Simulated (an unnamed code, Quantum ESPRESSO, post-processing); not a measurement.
# Calculated records

## Si chain with one atom pushed 0.5 Å aside at constant bond length: ballistic transmission

The cell holds 11 atoms: 11 Si. Cell: a = 7.500 Å, b = 7.500 Å, c = 24.085 Å, α = 90.0°, β = 90.0°, γ = 90.0°. Regions: left lead, 5 atoms (5 Si); channel, 1 atom (1 Si); right lead, 5 atoms (5 Si). Vacuum lies along a and b. The structure is stacked along c, and the current runs across the ab planes.

```
method                                                     : plane-wave DFT, LDA, GBRV ultrasoft pseudopotentials (and 3 further levels or steps)
program                                                    : Quantum ESPRESSO 7.5, the unnamed code and post-processing
settings of one run                                        : cutoff 34 Ry, smearing, Marzari-Vanderbilt smearing, smearing width 0.01 Ry, SCF threshold 1.00e-7 Ry, gbrv-lda-1.5 potentials, 1×1×3 k-mesh, mpi ranks 2, pools 1, omp threads 1
notes                                                      : The geometry is as built, not relaxed, and the leads are short.
conductance from T at the Fermi level, a cell (G₀ = 2e²/h) : 2.89 G₀
lead channels per spin                                     : 3.00
the same conductance by unnamed                            : 2.90 G₀
```

The junction conducts 2.89 G₀ a cell at the Fermi level (LDA, GBRV ultrasoft). At the Fermi level the junction passes 96 % of what the leads offer, nearly all.

Wall times in the study that this comes from, which may hold more runs than are used here (LDA, Si, 11 atoms), on shared hosts:

| program | run | k-mesh | cutoff | hardware | wall time |
| --- | --- | --- | --- | --- | --- |
| unnamed code | SCF and transmission | 1×1×4 | 420 eV | 2 threads of Arm Neoverse V1 | 28 s |

Each time is that of one step. Some steps read the files of earlier runs, which need not all be listed here.

[Logs are printed without paths, hosts, clocks, repeated set-up lines and the standing remarks that a program may print on its own settings, such as how far it seeks lower states.]

[Hosts, paths, dates, database ids (printed as entryN), source tags and the programs' standing remarks are cut or masked in the printed files.]

[Maps of the electrostatic potential energy from the unnamed code leave out the sawtooth potential of an applied field or a dipole correction, so their vacuum need not be flat; planar profiles and work functions include it.]
